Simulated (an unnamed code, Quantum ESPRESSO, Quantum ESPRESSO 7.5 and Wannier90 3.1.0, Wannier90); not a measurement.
# straight Mg chain, spacing 3.00 Å: Wannier functions and conductance

Wanted: localised orbitals and the quantum conductance of this wire: straight Mg chain, spacing 3.00 Å.

Method: plane-wave DFT, PBE, GBRV ultrasoft pseudopotentials (cross-check by the unnamed code with PAW datasets), in Quantum ESPRESSO 7.5 and Wannier90 3.1.0.

## (1) Starting point

The cell holds 1 atom: 1 Mg. Its edges and angles: a = 8.000 Å, b = 8.000 Å, c = 3.000 Å, α = 90.0°, β = 90.0°, γ = 90.0°. Vacuum lies along a and b. The structure's axis is c.

## (2) Self-consistent run

File scf.in:

```
&control
  prefix = 'scf'
  outdir = './out'
  pseudo_dir = './pseudo'
  calculation = 'scf'
  tprnfor = .true.
/
&system
  ibrav = 0
  nat = 1
  ntyp = 1
  ecutwfc = 34
  ecutrho = 170
  occupations = 'smearing'
  smearing = 'mv'
  degauss = 0.005
/
&electrons
  conv_thr = 1e-07
  mixing_beta = 0.4
  electron_maxstep = 120
  mixing_mode = 'local-TF'
/
ATOMIC_SPECIES
  Mg  24.3050  mg_pbe_v1.4.uspp.F.UPF
CELL_PARAMETERS angstrom
  8.00000000000000 0.00000000000000 0.00000000000000
  0.00000000000000 8.00000000000000 0.00000000000000
  0.00000000000000 0.00000000000000 3.00000000000000
ATOMIC_POSITIONS crystal
  Mg  0.000000000000 0.000000000000 0.000000000000
K_POINTS automatic
  1 1 24 0 0 0
```

Run with:

```sh
OMP_NUM_THREADS=1 mpirun -n 2 pw.x -nk 2 -in scf.in > scf.out
```

The program printed:

```text
Program PWSCF v.7.5 starts
[citation notice left out]

     Parallel version (MPI & OpenMP), running on       2 processor cores
     Number of MPI processes:                 2
     Threads/MPI process:                     1

     MPI processes distributed on     1 nodes
[...]
Current dimensions of program PWSCF are:
     Max number of different atomic species (ntypx) = 10
     Max number of k-points (npk) =  40000
     Max angular momentum in pseudopotentials (lmaxx) =  4
     Message from routine setup:
     using ibrav=0 with symmetry is DISCOURAGED, use correct ibrav instead

     K-points division:     npool     =       2
     Subspace diagonalization in iterative solution of the eigenvalue problem:
     a serial algorithm will be used

     G-vector sticks info
     --------------------
     sticks:   dense  smooth     PW     G-vecs:    dense   smooth      PW
     Sum        3093    2469    749                48483    34617    5727

     Using Slab Decomposition

     bravais-lattice index     =            0
     lattice parameter (alat)  =      15.1178  a.u.
     unit-cell volume          =    1295.6802 (a.u.)^3
     number of atoms/cell      =            1
     number of atomic types    =            1
     number of electrons       =        10.00
     number of Kohn-Sham states=            9
     kinetic-energy cutoff     =      34.0000  Ry
     charge density cutoff     =     170.0000  Ry
     scf convergence threshold =      1.0E-07
     mixing beta               =       0.4000
     number of iterations used =            8  local-TF  mixing
     Exchange-correlation=  SLA  PW   PBX  PBC
                           (   1   4   3   4   0   0   0)

     celldm(1)=  15.117809  celldm(2)=   0.000000  celldm(3)=   0.000000
     celldm(4)=   0.000000  celldm(5)=   0.000000  celldm(6)=   0.000000

     crystal axes: (cart. coord. in units of alat)
               a(1) = (   1.000000   0.000000   0.000000 )
               a(2) = (   0.000000   1.000000   0.000000 )
               a(3) = (   0.000000   0.000000   0.375000 )

     reciprocal axes: (cart. coord. in units 2 pi/alat)
               b(1) = (  1.000000  0.000000  0.000000 )
               b(2) = (  0.000000  1.000000  0.000000 )
               b(3) = (  0.000000  0.000000  2.666667 )

     PseudoPot. # 1 for Mg read from file:
     ./pseudo/mg_pbe_v1.4.uspp.F.UPF
     Pseudo is Ultrasoft, Zval = 10.0
     Generated by new atomic code, or converted to UPF format
     Using radial grid of  821 points,  7 beta functions with:
                l(1) =   0
                l(2) =   0
                l(3) =   0
                l(4) =   1
                l(5) =   1
                l(6) =   2
                l(7) =   2
     Q(r) pseudized with  8 coefficients,  rinner =    1.200   1.200   1.200
                                                       1.200   1.200

     atomic species   valence    mass     pseudopotential
     Mg               10.00    24.30500     Mg( 1.00)

     16 Sym. Ops., with inversion, found

   Cartesian axes

     site n.     atom                  positions (alat units)
         1        Mg     tau(   1) = (   0.0000000   0.0000000   0.0000000  )

     number of k points=    13  Marzari-Vanderbilt smearing, width (Ry)=  0.0050
                       cart. coord. in units 2pi/alat
        k(    1) = (   0.0000000   0.0000000   0.0000000), wk =   0.0833333
        k(    2) = (   0.0000000   0.0000000   0.1111111), wk =   0.1666667
        k(    3) = (   0.0000000   0.0000000   0.2222222), wk =   0.1666667
        k(    4) = (   0.0000000   0.0000000   0.3333333), wk =   0.1666667
        k(    5) = (   0.0000000   0.0000000   0.4444444), wk =   0.1666667
        k(    6) = (   0.0000000   0.0000000   0.5555556), wk =   0.1666667
        k(    7) = (   0.0000000   0.0000000   0.6666667), wk =   0.1666667
        k(    8) = (   0.0000000   0.0000000   0.7777778), wk =   0.1666667
        k(    9) = (   0.0000000   0.0000000   0.8888889), wk =   0.1666667
        k(   10) = (   0.0000000   0.0000000   1.0000000), wk =   0.1666667
[...]
k(   13) = (   0.0000000   0.0000000  -1.3333333), wk =   0.0833333

     Dense  grid:    48483 G-vectors     FFT dimensions: (  64,  64,  24)

     Smooth grid:    34617 G-vectors     FFT dimensions: (  60,  60,  24)

     Estimated max dynamical RAM per process >     110.79 MB

     Estimated total dynamical RAM >     209.75 MB

     Initial potential from superposition of free atoms

     starting charge       9.6998, renormalised to      10.0000

     negative rho (up, down):  1.183E-06 0.000E+00
     Starting wfcs are    5 randomized atomic wfcs +    4 random wfcs

     total cpu time spent up to now is        1.9 secs

     per-process dynamical memory:    32.1 Mb

     Self-consistent Calculation

     iteration #  1     ecut=    34.00 Ry     beta= 0.40
     Davidson diagonalization with overlap
     ethr =  1.00E-02,  avg # of iterations =  7.5
     Minimization algorithm failed to find Fermi energy: reverting to bisection
     Possible cause: smearing is larger than the electronic band-gap.

     negative rho (up, down):  8.591E-04 0.000E+00

     total cpu time spent up to now is        3.1 secs

     total energy              =    -125.27406399 Ry
     estimated scf accuracy    <       0.14981303 Ry

     iteration #  2     ecut=    34.00 Ry     beta= 0.40
[...]
negative rho (up, down):  4.396E-03 0.000E+00

[...]
total energy              =    -125.22381010 Ry
     estimated scf accuracy    <       0.08176336 Ry

     iteration #  3     ecut=    34.00 Ry     beta= 0.40
[...]
negative rho (up, down):  3.876E-03 0.000E+00

[...]
total energy              =    -125.23368681 Ry
     estimated scf accuracy    <       0.00809544 Ry

     iteration #  4     ecut=    34.00 Ry     beta= 0.40
[...]
negative rho (up, down):  2.701E-03 0.000E+00

[...]
total energy              =    -125.23296238 Ry
     estimated scf accuracy    <       0.00160427 Ry

     iteration #  5     ecut=    34.00 Ry     beta= 0.40
[...]
negative rho (up, down):  6.582E-04 0.000E+00

[...]
total energy              =    -125.23326093 Ry
     estimated scf accuracy    <       0.00011109 Ry

     iteration #  6     ecut=    34.00 Ry     beta= 0.40
[...]
negative rho (up, down):  4.506E-04 0.000E+00

[...]
total energy              =    -125.23319556 Ry
     estimated scf accuracy    <       0.00002670 Ry

     iteration #  7     ecut=    34.00 Ry     beta= 0.40
[...]
negative rho (up, down):  1.419E-05 0.000E+00

[...]
total energy              =    -125.23318145 Ry
     estimated scf accuracy    <       0.00001645 Ry

     iteration #  8     ecut=    34.00 Ry     beta= 0.40
[...]
negative rho (up, down):  3.446E-07 0.000E+00

[...]
total energy              =    -125.23316595 Ry
     estimated scf accuracy    <       0.00000102 Ry

     iteration #  9     ecut=    34.00 Ry     beta= 0.40
[...]
negative rho (up, down):  3.022E-07 0.000E+00

[...]
total energy              =    -125.23315806 Ry
     estimated scf accuracy    <       0.00000033 Ry

     iteration # 10     ecut=    34.00 Ry     beta= 0.40
[...]
negative rho (up, down):  1.087E-06 0.000E+00

[...]
total energy              =    -125.23315750 Ry
     estimated scf accuracy    <       0.00000016 Ry

     iteration # 11     ecut=    34.00 Ry     beta= 0.40
[...]
negative rho (up, down):  2.081E-07 0.000E+00

[...]
End of self-consistent calculation

          k = 0.0000 0.0000 0.0000 (  4319 PWs)   bands (ev):

   -78.3286 -45.1393 -45.1393 -44.9938  -5.0157  -1.0161  -1.0161   0.3833
     1.3109

          k = 0.0000 0.0000 0.1111 (  4331 PWs)   bands (ev):

   -78.3286 -45.1394 -45.1394 -44.9943  -4.9866  -0.9884  -0.9884   0.4119
     1.3399

          k = 0.0000 0.0000 0.2222 (  4327 PWs)   bands (ev):

   -78.3285 -45.1393 -45.1393 -44.9958  -4.8995  -0.9052  -0.9052   0.4977
     1.4268

          k = 0.0000 0.0000 0.3333 (  4359 PWs)   bands (ev):

   -78.3284 -45.1392 -45.1392 -44.9988  -4.7545  -0.7665  -0.7665   0.6403
     1.5716

          k = 0.0000 0.0000 0.4444 (  4335 PWs)   bands (ev):

   -78.3281 -45.1388 -45.1388 -45.0019  -4.5522  -0.5724  -0.5724   0.8390
     1.7743

          k = 0.0000 0.0000 0.5556 (  4307 PWs)   bands (ev):

   -78.3278 -45.1383 -45.1383 -45.0053  -4.2930  -0.3230  -0.3230   1.0917
     2.0349

[...]
the Fermi energy is    -1.1225 ev

     WARNING: integrated charge=    10.00151281, expected=    10.00000000

!    total energy              =    -125.23316139 Ry
     estimated scf accuracy    <          4.1E-09 Ry
     smearing contrib. (-TS)   =       0.00000658 Ry
     internal energy E=F+TS    =    -125.23316797 Ry

     The total energy is F=E-TS. E is the sum of the following terms:
     one-electron contribution =    -175.35503337 Ry
     hartree contribution      =      82.58283401 Ry
     xc contribution           =     -16.73964065 Ry
     ewald contribution        =     -15.72132796 Ry

     convergence has been achieved in  11 iterations

     Forces acting on atoms (cartesian axes, Ry/au):

     atom    1 type  1   force =     0.00000000    0.00000000    0.00000000

     Total force =     0.000000     Total SCF correction =     0.000000

[...]
=------------------------------------------------------------------------------=
   JOB DONE.
=------------------------------------------------------------------------------=
```

It took 14 s on 2 MPI ranks of Intel Xeon Platinum 8488C (Sapphire Rapids), shared host; peak memory 0.28 GiB; 27 s of CPU time.

This step gave:

```
free energy  : -1703.8840 eV
Fermi energy : -1.123 eV
```

The program's own clock; routines nest. Time by routine:

```
  routine  wall time (s)  calls
    PWSCF          13.14      1
electrons          11.03      1
  c_bands           3.79     11
  cegterg           2.98     77
    h_psi           2.88    290
  mix_rho           2.82     11
 vloc_psi           2.65    290
     fftw           2.63   4305
 sum_band           2.32     11
 init_run           1.75      1
     newd           1.73     12
     ffts           1.57   1253
      fft           0.58    156
   hinit0           0.57      1
```

The run needed 11 iterations to bring the estimated error under 1e-07 Ry.

## (3) Full uniform mesh without symmetry

Wannier90 needs the states on a whole uniform mesh, listed point by point, without symmetry.

File nscf.in:

```
&control
  prefix = 'nscf'
  outdir = './out'
  pseudo_dir = './pseudo'
  calculation = 'nscf'
/
&system
  ibrav = 0
  nat = 1
  ntyp = 1
  ecutwfc = 34
  ecutrho = 170
  occupations = 'smearing'
  smearing = 'mv'
  degauss = 0.005
  nosym = .true.
  noinv = .true.
  nbnd = 15
/
&electrons
  conv_thr = 1e-09
  mixing_beta = 0.4
  electron_maxstep = 120
  mixing_mode = 'local-TF'
  diago_full_acc = .true.
/
ATOMIC_SPECIES
  Mg  24.3050  mg_pbe_v1.4.uspp.F.UPF
CELL_PARAMETERS angstrom
  8.00000000000000 0.00000000000000 0.00000000000000
  0.00000000000000 8.00000000000000 0.00000000000000
  0.00000000000000 0.00000000000000 3.00000000000000
ATOMIC_POSITIONS crystal
  Mg  0.000000000000 0.000000000000 0.000000000000
K_POINTS crystal
12
  0.0000000000 0.0000000000 0.0000000000 0.0833333333
  0.0000000000 0.0000000000 0.0833333333 0.0833333333
  0.0000000000 0.0000000000 0.1666666667 0.0833333333
  0.0000000000 0.0000000000 0.2500000000 0.0833333333
  0.0000000000 0.0000000000 0.3333333333 0.0833333333
  0.0000000000 0.0000000000 0.4166666667 0.0833333333
  0.0000000000 0.0000000000 0.5000000000 0.0833333333
  0.0000000000 0.0000000000 0.5833333333 0.0833333333
  0.0000000000 0.0000000000 0.6666666667 0.0833333333
  0.0000000000 0.0000000000 0.7500000000 0.0833333333
  0.0000000000 0.0000000000 0.8333333333 0.0833333333
  0.0000000000 0.0000000000 0.9166666667 0.0833333333
```

Run with:

```sh
cp -r out/scf.save out/nscf.save
cp out/scf.xml out/nscf.xml
OMP_NUM_THREADS=1 mpirun -n 2 pw.x -nk 1 -in nscf.in > nscf.out
```

The program printed:

```text
[banner, memory and clock lines left out]
Program PWSCF v.7.5 starts
[citation notice left out]

[...]
bravais-lattice index     =            0
     lattice parameter (alat)  =      15.1178  a.u.
     unit-cell volume          =    1295.6802 (a.u.)^3
     number of atoms/cell      =            1
     number of atomic types    =            1
     number of electrons       =        10.00
     number of Kohn-Sham states=           15
     kinetic-energy cutoff     =      34.0000  Ry
     charge density cutoff     =     170.0000  Ry
     Exchange-correlation=  SLA  PW   PBX  PBC
                           (   1   4   3   4   0   0   0)

[...]
PseudoPot. # 1 for Mg read from file:
     ./pseudo/mg_pbe_v1.4.uspp.F.UPF
     Pseudo is Ultrasoft, Zval = 10.0
     Generated by new atomic code, or converted to UPF format
     Using radial grid of  821 points,  7 beta functions with:
                l(1) =   0
                l(2) =   0
                l(3) =   0
                l(4) =   1
                l(5) =   1
                l(6) =   2
                l(7) =   2
     Q(r) pseudized with  8 coefficients,  rinner =    1.200   1.200   1.200
                                                       1.200   1.200

     atomic species   valence    mass     pseudopotential
     Mg               10.00    24.30500     Mg( 1.00)

     No symmetry found

[...]
number of k points=    12  Marzari-Vanderbilt smearing, width (Ry)=  0.0050
[...]
Dense  grid:    48483 G-vectors     FFT dimensions: (  64,  64,  24)

     Smooth grid:    34617 G-vectors     FFT dimensions: (  60,  60,  24)

     The potential is recalculated from file :
     ./out/nscf.save/charge-density

     negative rho (up, down):  2.081E-07 0.000E+00
     Starting wfcs are    5 randomized atomic wfcs +   10 random wfcs

     Band Structure Calculation
     Davidson diagonalization with overlap

     ethr =  1.00E-11,  avg # of iterations = 53.4

     End of band structure calculation

          k = 0.0000 0.0000 0.0000 (  4319 PWs)   bands (ev):

   -78.3282 -45.1390 -45.1390 -44.9934  -5.0164  -1.0175  -1.0175   0.3685
     1.3079   2.7120   3.2379   3.2379   3.6042   6.4066   6.6577

          k = 0.0000 0.0000 0.2222 (  4327 PWs)   bands (ev):

   -78.3281 -45.1390 -45.1390 -44.9954  -4.9002  -0.9066  -0.9066   0.4830
     1.4238   2.8274   3.3525   3.3525   3.7121   6.5202   6.7690

[...]
the Fermi energy is    -1.1209 ev
     (compare with:    -1.1225 eV, computed in scf)

[...]
```

It took 8 s on 2 MPI ranks; peak memory 0.12 GiB; 16 s of CPU time.

Numbers from this step:

* Fermi energy: -1.121 eV

The program's own clock; routines nest. Time by routine:

```
    routine  wall time (s)  calls
      PWSCF           7.26      1
  electrons           6.15      1
    c_bands           6.15      1
    cegterg           5.91     37
      h_psi            4.6    690
   vloc_psi            4.3    690
       fftw           3.82   9446
   init_run           0.91      1
    potinit           0.38      1
     hinit0           0.38      1
       ffts           0.35      1
interpolate           0.35      1
        fft           0.31     12
    cdiaghg           0.22    653
```

(Continued in part 2 of 5.)

[Logs are printed without paths, hosts, clocks, repeated set-up lines and the standing remarks that a program may print on its own settings, such as how far it seeks lower states.]

[Hosts, paths, dates, database ids (printed as entryN), source tags and the programs' standing remarks are cut or masked in the printed files.]

[Maps of the electrostatic potential energy from the unnamed code leave out the sawtooth potential of an applied field or a dipole correction, so their vacuum need not be flat; planar profiles and work functions include it.]
